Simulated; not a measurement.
# Electron–phonon scattering in AlMoPt in the AlB2 type

Aim: how strongly do electrons couple to phonons in AlMoPt in the AlB2 type, and what resistivity does that give?

Method: DFT PBEsol, scalar-relativistic, plane waves, PAW; PAW set soft_1.

The structure was built from a prototype and need not be the compound's stable phase.

## 1. The starting structure

Symmetry: P-6m2, No. 187, hexagonal system. The conventional cell has a = 3.733 Å, b = 3.733 Å, c = 3.919 Å, α = 90.00°, β = 90.00°, γ = 120.00°. Mo has 6 Al at 2.91 Å and 6 Pt at 2.91 Å nearest. Al has 3 Pt at 2.16 Å and 6 Mo at 2.91 Å nearest. Nearest to Pt lie 3 Al at 2.16 Å and 6 Mo at 2.91 Å. Farther neighbours are not listed.

## 2. Rough relaxation

The start is far from rest, so a relaxation with loose thresholds does the first part.

input.yaml reads:

```yaml
crystal:
  lattice:
    - [3.73276, 0.0, 0.0]
    - [-1.86638, 3.23267, 0.0]
    - [0.0, 0.0, 3.9194]
  atoms:
    - { symbol: Mo, position: [0.0, 0.0, 0.0] }
    - { symbol: Al, position: [0.33333333, 0.66666667, 0.5] }
    - { symbol: Pt, position: [0.66666667, 0.33333333, 0.5] }
kpoints:
  mp_grid: { grid: [6, 6, 6] }
hamiltonian:
  xc: pbesol
  pseudopotentials: { kind: paw, paw: { folder: soft_1 }, xc_functional: pbe }
scf:
  occupations: { method: gaussian, width: 0.1 }
output:
  forces: true
  stress: true
  eigenvalues: true
relax:
  adjacent_minimum: "off"
  f_tol: 0.05
  max_steps: 80
  cell: { stress_tol: 0.5 }
```

Launch:

```sh
dft run input.yaml --threads 4 --pin off --max-ram 12288MiB --backend cpu --events-out ev --progress --plain --runs-dir out
```

Numbers of over 12 decimals in the logs are rounded to 6 here.

Output:

```text
The last accepted step is kept in <dir> (removed where the run ends without a failure and the disk answers)
Engine: dft, aarch64-unknown-linux-gnu
Pseudopotentials: kind: paw
Pseudopotential: Mo, paw, valence charge 14, recommended cutoff 420 eV (normal), soft_1/Mo.paw
Pseudopotential: Al, paw, valence charge 3, recommended cutoff 420 eV (normal), soft_1/Al.paw
Pseudopotential: Pt, paw, valence charge 18, recommended cutoff 420 eV (normal), soft_1/Pt.paw
Functional definition: PBEsol
  exchange = pbesol_x
  correlation = pbesol_c
Crystal: 3 atoms, lattice volume = 47.295 Å³
Basis set: ecut = 420 eV, 925 PW (Γ), exchange–correlation on 50×50×54 points (8 copies of the dense FFT grid, shifted against one another)
Bands: 22, of which v1, the nominal top of the filled ones, is band 18 counted from 1 (17 counted from 0)
Symmetry: 12 space group operations
Space group: P-6m2 (ITA 187), of the structure as read, at distance tolerance 3.6e-5 Å
k-points: 28 of 216 (time reversal used)
Non-local potential: Mo, projectors of the file, l = 0: 3, l = 1: 2, l = 2: 2, l = 3: 1
Non-local potential: Al, projectors of the file, l = 0: 2, l = 1: 2, l = 2: 1
Non-local potential: Pt, projectors of the file, l = 0: 3, l = 1: 2, l = 2: 2, l = 3: 1
PAW form: soft (Blöchl's): semilocal exchange-correlation on the pseudo side does not see the compensation charge
PAW frozen core: Mo, regenerated for the run's functional, and the local potential with it (the file was generated under x = pbe(κ = 0.804, μ = 0.219515), c = pbe(β = 0.066725))
PAW frozen core: Al, regenerated for the run's functional, and the local potential with it (the file was generated under x = pbe(κ = 0.804, μ = 0.219515), c = pbe(β = 0.066725))
PAW frozen core: Pt, regenerated for the run's functional, and the local potential with it (the file was generated under x = pbe(κ = 0.804, μ = 0.219515), c = pbe(β = 0.066725))
PAW one-centre angular grid: Mo, 590 points (default); XC on 64 Gauss nodes
PAW one-centre angular grid: Al, 110 points (default); XC on 64 Gauss nodes
PAW one-centre angular grid: Pt, 590 points (default); XC on 64 Gauss nodes
Initial density: superposition of atomic densities (chi_scale 0.1, normalization cell, long waves kept (reshape's long-wave potential 0.00 eV rms))
Initial wavefunctions: pseudopotential atomic-orbital guess
Functional: x = pbesol(κ = 0.804, μ = 0.123457), c = pbesol(β = 0.046)
SCF iter   1: F=—  HF=-17808.378310 eV  |F-HF|=—  |Δ(HF+E_count)|=         —  Δρ=1.16e-1  dr2=8.98e0  ethr=3.10e-3  ⟨swp⟩=5.2  Hψ=2628  notcnv=0
preconditioner: auto → Kerker (q_TF=auto, 2.595 Å⁻¹)  [metal: Δε(μ)=0.063 eV  Ē_g=6.832 eV  σ=0.100 eV  W_gap=0.34  n_scr=20 (ndim 8)  ℏωp=23.5 eV  f_vac=0.000  D(μ)=2.61/eV (n_scr^D=20)]
SCF iter   2: F=—  HF=-17806.188388 eV  |F-HF|=—  |Δ(HF+E_count)|=    2.19e0  Δρ=4.24e-2  dr2=8.96e-1  ethr=3.10e-3  ⟨swp⟩=2.6  Hψ=1340  notcnv=0  defer=4
preconditioner: auto → Resta (q_TF=auto, 2.595 Å⁻¹)  ε∞=14.6  [insulator: Δε(μ)=0.136 eV  Ē_g=6.392 eV  σ=0.100 eV  W_gap=0.54  n_scr=20 (ndim 8)  ℏωp=23.5 eV  f_vac=0.000  D(μ)=2.27/eV (n_scr^D=20)  ε∞_Penn≈14.6]
SCF iter   3: F=—  HF=-17805.982531 eV  |F-HF|=—  |Δ(HF+E_count)|=   2.06e-1  Δρ=1.16e-2  dr2=3.49e-2  ethr=2.56e-3  ⟨swp⟩=2.0  Hψ=979  notcnv=0  defer=5
SCF iter   4: F=—  HF=-17805.984693 eV  |F-HF|=—  |Δ(HF+E_count)|=   2.16e-3  Δρ=2.89e-3  dr2=6.53e-3  ethr=9.98e-5  ⟨swp⟩=2.0  Hψ=1267  notcnv=0  defer=5
SCF iter   5: F=—  HF=-17805.983658 eV  |F-HF|=—  |Δ(HF+E_count)|=   1.03e-3  Δρ=6.06e-4  dr2=1.52e-4  ethr=1.86e-5  ⟨swp⟩=2.0  Hψ=668  notcnv=0  defer=5
SCF iter   6: F=—  HF=-17805.983626 eV  |F-HF|=—  |Δ(HF+E_count)|=   3.20e-5  Δρ=1.67e-4  dr2=1.60e-5  ethr=4.34e-7  ⟨swp⟩=2.1  Hψ=867  notcnv=0  defer=5
SCF iter   7: F=—  HF=-17805.983623 eV  |F-HF|=—  |Δ(HF+E_count)|=   3.65e-6  Δρ=2.83e-5  dr2=5.12e-7  ethr=4.56e-8  ⟨swp⟩=2.1  Hψ=775  notcnv=0  defer=5
SCF iter   8: F=-17805.983622 eV  HF=-17805.983622 eV  |F-HF|=1.05e-8  |Δ(HF+E_count)|=   1.67e-7  Δρ=6.36e-6  dr2=1.68e-8  ethr=2.86e-10  ⟨swp⟩=5.4  Hψ=2307  notcnv=0
SCF 1 converged in 8 iterations: F = -17805.983622 eV  dr2 = 1.68e-8
  greatest PAW one-centre occupation: 1.000 electrons in one spin orbital (limit 2), on the Pt atom at site 2 (counted from 0), in its partial waves of l = 0
relax step   1: F+E_penalty+E_count = -17805.98362246 eV  Δ(F+E_penalty+E_count) = +0.000e0 eV  max|allowed force component| = 6.168e-17 eV/Å  Δτ_max = 0.0000 Å  P = +16.863 GPa  Ω = 47.295 Å³  (8 SCF iters, dr2 threshold 1.00e-7 eV, accepted)
Crystal: 3 atoms, lattice volume = 49.053 Å³
Basis set: ecut = 420 eV, 937 PW (Γ), exchange–correlation on 50×50×54 points (8 copies of the dense FFT grid, shifted against one another)
Initial density: handed on by an earlier stage of this run
Initial wavefunctions: those handed on with the density
iter 1 solved again at ethr=1.27e-4 eV; its pass at ethr=3.10e-3 eV (dr2=4.46e-2 eV) is discarded
SCF iter   1: F=—  HF=-17806.790177 eV  |F-HF|=—  |Δ(HF+E_count)|=         —  Δρ=8.54e-3  dr2=4.49e-2  ethr=1.27e-4  ⟨swp⟩=1.0  Hψ=3538  notcnv=0
preconditioner: auto → Kerker (q_TF=auto, 2.579 Å⁻¹)  [metal: Δε(μ)=0.013 eV  Ē_g=5.945 eV  σ=0.100 eV  W_gap=0.08  n_scr=20 (ndim 8)  ℏωp=23.1 eV  f_vac=0.000  D(μ)=3.22/eV (n_scr^D=28)]
SCF iter   2: F=—  HF=-17806.784354 eV  |F-HF|=—  |Δ(HF+E_count)|=   5.82e-3  Δρ=5.11e-3  dr2=1.68e-2  ethr=1.27e-4  ⟨swp⟩=1.0  Hψ=616  notcnv=0
SCF iter   3: F=—  HF=-17806.780978 eV  |F-HF|=—  |Δ(HF+E_count)|=   3.38e-3  Δρ=7.13e-4  dr2=3.97e-4  ethr=4.81e-5  ⟨swp⟩=2.1  Hψ=797  notcnv=0
SCF iter   4: F=—  HF=-17806.780863 eV  |F-HF|=—  |Δ(HF+E_count)|=   1.14e-4  Δρ=1.54e-4  dr2=1.64e-5  ethr=1.13e-6  ⟨swp⟩=2.1  Hψ=868  notcnv=0
SCF iter   5: F=—  HF=-17806.780814 eV  |F-HF|=—  |Δ(HF+E_count)|=   4.91e-5  Δρ=3.91e-5  dr2=1.04e-6  ethr=4.69e-8  ⟨swp⟩=2.0  Hψ=872  notcnv=0
SCF iter   6: F=-17806.780814 eV  HF=-17806.780814 eV  |F-HF|=7.90e-9  |Δ(HF+E_count)|=   2.77e-7  Δρ=7.54e-6  dr2=2.11e-8  ethr=8.57e-10  ⟨swp⟩=5.0  Hψ=2425  notcnv=0
SCF 2 converged in 6 iterations: F = -17806.780814 eV  dr2 = 2.11e-8
relax step   2: F+E_penalty+E_count = -17806.78081411 eV  Δ(F+E_penalty+E_count) = -7.972e-1 eV  max|allowed force component| = 7.093e-17 eV/Å  Δτ_max = 0.0000 Å  P = +2.446 GPa  Ω = 49.053 Å³  energy of the carried Pulay correction = -4.321e-4 eV  (6 SCF iters, dr2 threshold 3.00e-7 eV, accepted)
Crystal: 3 atoms, lattice volume = 48.190 Å³
Basis set: ecut = 420 eV, 947 PW (Γ), exchange–correlation on 50×50×54 points (8 copies of the dense FFT grid, shifted against one another)
[...]
relax step   3: F+E_penalty+E_count = -17807.17713792 eV  Δ(F+E_penalty+E_count) = -3.963e-1 eV  max|allowed force component| = 9.869e-17 eV/Å  Δτ_max = 0.0000 Å  P = +1.424 GPa  Ω = 48.190 Å³  energy of the carried Pulay correction = -2.195e-4 eV  (6 SCF iters, dr2 threshold 3.00e-7 eV, accepted)
[... from here on, the SCF cycles and remarks between the steps are left out ...]
relax step   4: F+E_penalty+E_count = -17807.53759814 eV  Δ(F+E_penalty+E_count) = -3.605e-1 eV  max|allowed force component| = 2.776e-17 eV/Å  Δτ_max = 0.0000 Å  P = +0.569 GPa  Ω = 47.270 Å³  energy of the carried Pulay correction = +1.123e-5 eV  (6 SCF iters, dr2 threshold 3.00e-7 eV, accepted)
relax step   5: F+E_penalty+E_count = -17807.85058211 eV  Δ(F+E_penalty+E_count) = -3.130e-1 eV  max|allowed force component| = 2.544e-17 eV/Å  Δτ_max = 0.0000 Å  P = +1.573 GPa  Ω = 46.067 Å³  energy of the carried Pulay correction = +3.191e-4 eV  (6 SCF iters, dr2 threshold 3.00e-7 eV, accepted)
relax step   6: F+E_penalty+E_count = -17808.16675168 eV  Δ(F+E_penalty+E_count) = -3.162e-1 eV  max|allowed force component| = 5.089e-17 eV/Å  Δτ_max = 0.0000 Å  P = +2.184 GPa  Ω = 44.947 Å³  energy of the carried Pulay correction = +6.131e-4 eV  (7 SCF iters, dr2 threshold 3.00e-7 eV, accepted)
relax step   7: F+E_penalty+E_count = -17808.41611589 eV  Δ(F+E_penalty+E_count) = -2.494e-1 eV  max|allowed force component| = 3.007e-17 eV/Å  Δτ_max = 0.0000 Å  P = +2.999 GPa  Ω = 43.844 Å³  energy of the carried Pulay correction = +9.099e-4 eV  (6 SCF iters, dr2 threshold 3.00e-7 eV, accepted)
relax step   8: F+E_penalty+E_count = -17808.43754534 eV  Δ(F+E_penalty+E_count) = -2.143e-2 eV  max|allowed force component| = 4.934e-17 eV/Å  Δτ_max = 0.0000 Å  P = +1.632 GPa  Ω = 43.960 Å³  energy of the carried Pulay correction = +8.791e-4 eV  (6 SCF iters, dr2 threshold 3.00e-7 eV, accepted)
relax step   9: F+E_penalty+E_count = -17808.43931648 eV  Δ(F+E_penalty+E_count) = -1.771e-3 eV  max|allowed force component| = 4.934e-17 eV/Å  Δτ_max = 0.0000 Å  P = -0.107 GPa  Ω = 44.288 Å³  energy of the carried Pulay correction = +7.908e-4 eV  (6 SCF iters, dr2 threshold 3.00e-7 eV, accepted)
relax step  10: F+E_penalty+E_count = -17808.46120076 eV  Δ(F+E_penalty+E_count) = -2.188e-2 eV  max|allowed force component| = 4.934e-17 eV/Å  Δτ_max = 0.0000 Å  P = +0.786 GPa  Ω = 44.288 Å³  stress off target by 1.14e0 GPa  SCF on the basis re-selected at this cell (its energy is not comparable with the rows above)  (6 SCF iters)
relax step  11: F+E_penalty+E_count = -17808.46182042 eV  Δ(F+E_penalty+E_count) = -6.197e-4 eV  max|allowed force component| = 1.110e-16 eV/Å  Δτ_max = 0.0000 Å  P = +0.133 GPa  Ω = 44.410 Å³  energy of the carried Pulay correction = -2.942e-5 eV  (6 SCF iters, dr2 threshold 3.00e-7 eV, accepted)
iter 1 solved again at ethr=2.60e-8 eV; its pass at ethr=3.10e-3 eV (dr2=9.10e-6 eV) is discarded
SCF iter   1: F=—  HF=-17808.461859 eV  |F-HF|=—  |Δ(HF+E_count)|=         —  Δρ=5.07e-6  dr2=2.12e-9  ethr=2.60e-8  ⟨swp⟩=3.0  Hψ=4071  notcnv=0
preconditioner: auto → none  [insulator: Δε(μ)=0.123 eV  Ē_g=6.493 eV  σ=0.100 eV  W_gap=0.53  n_scr=8 (ndim 8)  ℏωp=24.3 eV  f_vac=0.000  D(μ)=2.81/eV (n_scr^D=32)  ε∞_Penn≈15.0]
SCF iter   2: F=—  HF=-17808.461849 eV  |F-HF|=—  |Δ(HF+E_count)|=   9.78e-6  Δρ=2.40e-6  dr2=5.21e-10  ethr=6.06e-12  ⟨swp⟩=3.1  Hψ=1276  notcnv=0
iter 3 did not close the SCF: its close was put off for the readings that it lacked (scf_convergence_deferred on its scf_iter line)
SCF iter   3: F=-17808.461849 eV  HF=-17808.461849 eV  |F-HF|=6.18e-11  |Δ(HF+E_count)|=  2.29e-10  Δρ=9.62e-7  dr2=5.89e-11  ethr=1.49e-12  ⟨swp⟩=2.0  Hψ=1084  notcnv=0
iter 4 did not close the SCF: its close was put off for the readings that it lacked (scf_convergence_deferred on its scf_iter line)
SCF iter   4: F=-17808.461849 eV  HF=-17808.461849 eV  |F-HF|=1.09e-11  |Δ(HF+E_count)|=  7.28e-11  Δρ=8.91e-8  dr2=1.68e-12  ethr=1.00e-12  ⟨swp⟩=1.0  Hψ=616  notcnv=0
iter 5 did not close the SCF: its close was put off for the readings that it lacked (scf_convergence_deferred on its scf_iter line)
SCF iter   5: F=-17808.461849 eV  HF=-17808.461849 eV  |F-HF|=7.28e-12  |Δ(HF+E_count)|=  3.64e-12  Δρ=3.22e-8  dr2=2.20e-13  ethr=1.00e-12  ⟨swp⟩=1.0  Hψ=616  notcnv=0
iter 6 did not close the SCF: its close was put off for the readings that it lacked (scf_convergence_deferred on its scf_iter line)
SCF iter   6: F=-17808.461849 eV  HF=-17808.461849 eV  |F-HF|=0.00e0  |Δ(HF+E_count)|=  3.64e-12  Δρ=3.15e-9  dr2=3.41e-15  ethr=1.00e-12  ⟨swp⟩=1.0  Hψ=616  notcnv=0
SCF iter   7: F=-17808.461849 eV  HF=-17808.461849 eV  |F-HF|=1.46e-11  |Δ(HF+E_count)|=  3.64e-12  Δρ=6.48e-10  dr2=1.11e-16  ethr=1.00e-12  ⟨swp⟩=1.0  Hψ=1344  notcnv=0
SCF 12 converged in 7 iterations: F = -17808.461849 eV  dr2 = 1.11e-16
relax step  12: F+E_penalty+E_count = -17808.46184925 eV  Δ(F+E_penalty+E_count) = -2.883e-5 eV  max|allowed force component| = 1.049e-16 eV/Å  Δτ_max = 0.0000 Å  P = +0.133 GPa  Ω = 44.410 Å³  stress off target by 2.27e-1 GPa  SCF on the basis re-selected at this cell (its energy is not comparable with the rows above)  (7 SCF iters)
basis re-selected at this cell: Δ(F+E_penalty+E_count) = -2.883e-5 eV, ΔP = +0.000 GPa vs the last step (what re-selecting the basis moved, of the pressure what is left beyond the Pulay correction that the steps carried, after the strain that the cell walked since its last selection, with what the two solves' SCF thresholds leave and, on support functions, any second-order correction that the steps lacked; it is no m [...]
SCF converged after 7 iterations
Free energy (F): -17808.461849 eV
Harris-Foulkes:  -17808.461849 eV  (|F-HF|=1.46e-11)
Internal energy: -17808.447776 eV  (E = F + TS)
E sigma→0 (E₀):  -17808.454812 eV
Entropy (-TS):   -0.014074 eV (-4.691 meV/atom)
Fermi energy:    18.567903 eV
--- Per-component energies (eV) ---
  E_band       = -284.307723
  E_kinetic    = 1043.479341
  E_local      = -3037.710742  (includes V_loc(G=0)·N_el)
  E_nonlocal   = 367.633647
  E_hartree    = 1174.481995
  E_xc         = -445.283691
  E_vxc        = -521.613739  (∫ρ·V_xc dr)
  E_paw        = -12957.351373  (= ΣΔE_a)
  E_vpaw       = -485.061443  (= ΣTr[D̂ρ^β])
  E_aug_tail   = 0.001225  (compensation charges beyond the density's cutoff)
  E_ewald      = -3954.213647
  E_core_change = 0.515470  (= ΣΔE_core)
  E_smearing   = -0.014074  (= −TS)
  E_closure    = 0.000000  (closes the sum)
  Σ components = -17808.461849   (vs F -17808.461849, Δ=0.00e0)
--- Forces (eV/Å), atoms counted from 1 ---
  atom   1  Mo     0.00000000    -0.00000000     0.00000000
  atom   2  Al     0.00000000     0.00000000     0.00000000
  atom   3  Pt     0.00000000     0.00000000     0.00000000
  max |Σ_I F_I| component: 2.31e-16 eV/Å
--- Stress (GPa, compression-positive) ---
        0.227387       0.000000       0.000000
        0.000000       0.227387       0.000000
        0.000000       0.000000      -0.055737
  P = ⅓ Tr σ = 0.1330 GPa (1.330 kbar)
--- Band table (eV; the first three rows and the last of 28) ---
  k-point 0: bands = [... 14 lower, 15.8202, 15.8362, 15.8362, 20.0509, 20.0509, 20.5359, 22.5832, 22.5832]
  k-point 1: bands = [... 14 lower, 16.4663, 16.9174, 16.9174, 19.2012, 19.2012, 20.6913, 23.9327, 23.9327]
  k-point 2: bands = [... 14 lower, 17.5973, 17.5973, 18.3583, 18.8475, 18.8475, 21.2314, 23.0770, 24.0958]
  k-point 27: bands = [... 14 lower, 16.0770, 17.0656, 18.0546, 18.4495, 19.9422, 20.3983, 21.5180, 22.6882]
--- Relaxed structure (10 steps of the walk, 10 accepted, 2 SCFs on fresh bases) ---
  F+E_penalty+E_count = -17808.46184925 eV   max|allowed force component| = 1.049e-16 eV/Å   (the final SCF, on the basis selected at the relaxed cell)
  cell:  # Å, volume = 44.4096 Å³
    - [4.327905, 0, 0.0]
    - [-2.163952, 3.748075, 0.0]
    - [0.0, 0.0, 2.737731]
  atoms:
    - { symbol: Mo, position: [0, 0, 0.0] }
    - { symbol: Al, position: [0.333333, 0.666667, 0.5] }
    - { symbol: Pt, position: [0.666667, 0.333333, 0.5] }
```

Wall time 9.6 s (4 threads of Arm Neoverse V2, shared host); peak memory 0.38 GiB; 33 s of CPU time.

The steps of the relaxation:

| step | energy less that of the first step (eV) | largest force component (eV/Å) | pressure (GPa) | volume (Å³) |
| --- | --- | --- | --- | --- |
| 1 | 0.0000 | 0.0000 | 16.86 | 47.29 |
| 2 | -0.7972 | 0.0000 | 2.45 | 49.05 |
| 3 | -1.1935 | 0.0000 | 1.42 | 48.19 |
| 4 | -1.5540 | 0.0000 | 0.57 | 47.27 |
| 5 | -1.8670 | 0.0000 | 1.57 | 46.07 |
| 6 | -2.1831 | 0.0000 | 2.18 | 44.95 |
| 7 | -2.4325 | 0.0000 | 3.00 | 43.84 |
| 8 | -2.4539 | 0.0000 | 1.63 | 43.96 |
| 9 | -2.4557 | 0.0000 | -0.11 | 44.29 |
| 10* | -2.4776 | 0.0000 | 0.79 | 44.29 |
| 11 | -2.4782 | 0.0000 | 0.13 | 44.41 |
| 12* | -2.4782 | 0.0000 | 0.13 | 44.41 |

Relaxation steps marked * repeat the geometry before them on a plane-wave basis chosen anew for their cell, so energy and pressure can jump there.

The run keeps the 12 symmetry operations that it works with, so distortions that break them were not tested.

| cell as run | before | after | change |
| --- | --- | --- | --- |
| a (Å) | 3.733 | 4.328 | +15.9 % |
| b (Å) | 3.733 | 4.328 | +15.9 % |
| c (Å) | 3.919 | 2.738 | -30.1 % |
| volume (Å³/atom) | 15.76 | 14.80 | -6.1 % |

Final coordinates:

```
Mo Al Pt
1.0
     4.32790    0.00000    0.00000
    -2.16395    3.74808    0.00000
     0.00000    0.00000    2.73773
Mo Al Pt
1 1 1
Direct
  0.00000 0.00000 0.00000
  0.33333 0.66667 0.50000
  0.66667 0.33333 0.50000
```

This step gave:

* pressure: 0.1330 GPa
* volume per atom: 14.80 Å³/atom
* metallic on mesh: yes
* gap on the k-mesh: 0 eV

The largest force is now zero by symmetry and the largest stress component 0.23 GPa.

## 3. Relaxation

The structure is brought to rest under this functional.

input.yaml, the sections that differ from step 2:

```yaml
crystal:
  lattice:
    - [4.3279045547, 0.0, 0.0]
    - [-2.1639522773, 3.7480752895, 0.0]
    - [0.0, 0.0, 2.7377310078]
  atoms:
    - { symbol: Mo, position: [0.0, 0.0, 0.0] }
    - { symbol: Al, position: [0.3333333333, 0.6666666667, 0.5] }
    - { symbol: Pt, position: [0.6666666667, 0.3333333333, 0.5] }
kpoints:
  mp_grid: { grid: [9, 9, 10] }
relax:
  adjacent_minimum: "off"
  f_tol: 0.005
  max_steps: 80
  cell: { stress_tol: 0.05 }
# hamiltonian, scf, output: as in step 2
```

Output:

```text
[the first part of the log is left out]
  E_paw        = -12957.337197  (= ΣΔE_a)
  E_vpaw       = -485.027673  (= ΣTr[D̂ρ^β])
  E_aug_tail   = 0.001212  (compensation charges beyond the density's cutoff)
  E_ewald      = -3953.117438
  E_core_change = 0.515470  (= ΣΔE_core)
  E_smearing   = -0.013573  (= −TS)
  E_closure    = -0.000000  (closes the sum)
  Σ components = -17808.465072   (vs F -17808.465072, Δ=0.00e0)
[...]
--- Stress (GPa, compression-positive) ---
       -0.003492      -0.000000       0.000000
       -0.000000      -0.003492       0.000000
        0.000000       0.000000      -0.005770
  P = ⅓ Tr σ = -0.0043 GPa (-0.043 kbar)
--- Band table (eV; the first three rows and the last of 72) ---
[...]
--- Relaxed structure (3 steps of the walk, 3 accepted, 1 SCFs on fresh bases) ---
[...]
cell:  # Å, volume = 44.4342 Å³
    - [4.330486, -2.8884567241930407e-11, 0.0]
    - [-2.165243, 3.750311, 0.0]
    - [0.0, 0.0, 2.735985]
  atoms:
    - { symbol: Mo, position: [0, 0, 0.0] }
    - { symbol: Al, position: [0.333333, 0.666667, 0.500000] }
    - { symbol: Pt, position: [0.666667, 0.333333, 0.500000] }
```

It took 7.8 s on 4 threads; peak memory 0.44 GiB.

Little changed from the start: no atom moved by 0.005 Å and no cell edge by 0.1 %.

Numbers from this step:

- pressure: -0.004251 GPa
- volume per atom: 14.81 Å³/atom

The largest force is now zero by symmetry and the largest stress component 0.0058 GPa.

(Part 1 of 4 ends here.)

[Logs are printed without paths, hosts, clocks, repeated set-up lines and the standing remarks that a program may print on its own settings, such as how far it seeks lower states.]

[Hosts, paths, dates, database ids (printed as entryN), source tags and the programs' standing remarks are cut or masked in the printed files.]
